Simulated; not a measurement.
## SnGe (model cell, started as layered BN type): vibrational entropy S against temperature, fitted and tested on a withheld row

System: SnGe (model cell, started as layered BN type), 2 Sn and 2 Ge in the cell, space group P6_3/mmc. Cell as run: a = 4.671, b = 4.671, c = 5.725 Å, angles 90.0, 90.0, 120.0°, 4 atoms. From the study “Lattice dynamics of SnGe (model cell, started as layered BN type)”.

Method: DFT LDA, scalar-relativistic, plane waves, PAW; PAW set soft_1. Settings shared by all rows: cutoff 420 eV, 12×12×8 k-mesh, 3×3×2 q-mesh, Methfessel-Paxton occupations, smearing width 0.2 eV, PAW set soft 1. The program's warnings: phonon interpolation lacks quadrupole term. Spin-orbit coupling is left out, which can matter for the heavy elements here. The starting cell was built on a prototype and not taken from a measurement, so the phase need not exist. These are harmonic frequencies at zero temperature: anharmonic shifts, linewidths and thermal expansion are left out.

Harmonic thermodynamic functions per atom, from the density of states. Interpolated from a 3×3×2 q mesh.

Computed values, one withheld:

```tsv
temperature (K)	vibrational entropy S (J/mol-atom/K)
0	0.00
50	10.62
100	22.10
200	37.31
300	?
400	54.02
500	59.51
600	64.02
700	67.84
800	71.15
900	74.08
1000	76.70
```

**Question.** Choose a law, fit it, and give the withheld vibrational entropy S (temperature = 300 K).

**Law.** At high temperature the harmonic entropy is S = 3R [ln(T/θ₀) + 1] + b/T², with kθ₀ the geometric mean of ħω, so S − 3R ln T is a straight line in 1/T² (3R = 24.943 J/(mol K), T in K). Only rows from 300 K up are used. In symbols, S − 3R ln T = c0 + c1 (10⁴/T²), with vibrational entropy S in J/mol-atom/K.

**Fit.** Least squares on 7 rows: the means are 0.026951 for 10⁴/T² and -95.5462 for S − 3R ln T; the sums about the means are Sxx = 0.00210642 and Sxy = 0.00704521. So c1 = Sxy/Sxx = 3.3446 and c0 = -95.5462 − c1 × 0.026951 = -95.6363.

```tsv
temperature (K)	10⁴/T²	S − 3R ln T	computed	fit	computed − fit
400	0.0625	-95.4275	54.02	54.020	0.000
500	0.04	-95.5035	59.51	59.511	-0.001
600	0.027778	-95.5412	64.02	64.018	0.002
700	0.020408	-95.5662	67.84	67.838	0.002
800	0.015625	-95.5869	71.15	71.153	-0.003
900	0.012346	-95.5949	74.08	74.080	0.000
1000	0.01	-95.6029	76.70	76.700	0.000
```

The intercept is 3R (1 − ln θ₀), so θ₀ = exp(1 − c0/3R) = 126 K, or 87.4 cm⁻¹.

**Prediction.** At temperature = 300 K, 10⁴/T² = 0.11111, the fit gives S − 3R ln T = -95.2647, so the law predicts 47.007 J/mol-atom/K. The computed value is 47.00 J/mol-atom/K, within one unit of its last digit of the prediction. The row lies beyond the fitted rows, so this is an extrapolation.

Measured cost: 13 min on 4 threads of Arm Neoverse V1, shared host (DFPT phonons, LDA, SnGe, 4 atoms, k-mesh 12×12×8, cutoff 420 eV, q-mesh 3×3×2).

[Logs are printed without paths, hosts, clocks, repeated set-up lines and the standing remarks that a program may print on its own settings, such as how far it seeks lower states.]

[Hosts, paths, dates, database ids (printed as entryN), source tags and the programs' standing remarks are cut or masked in the printed files.]
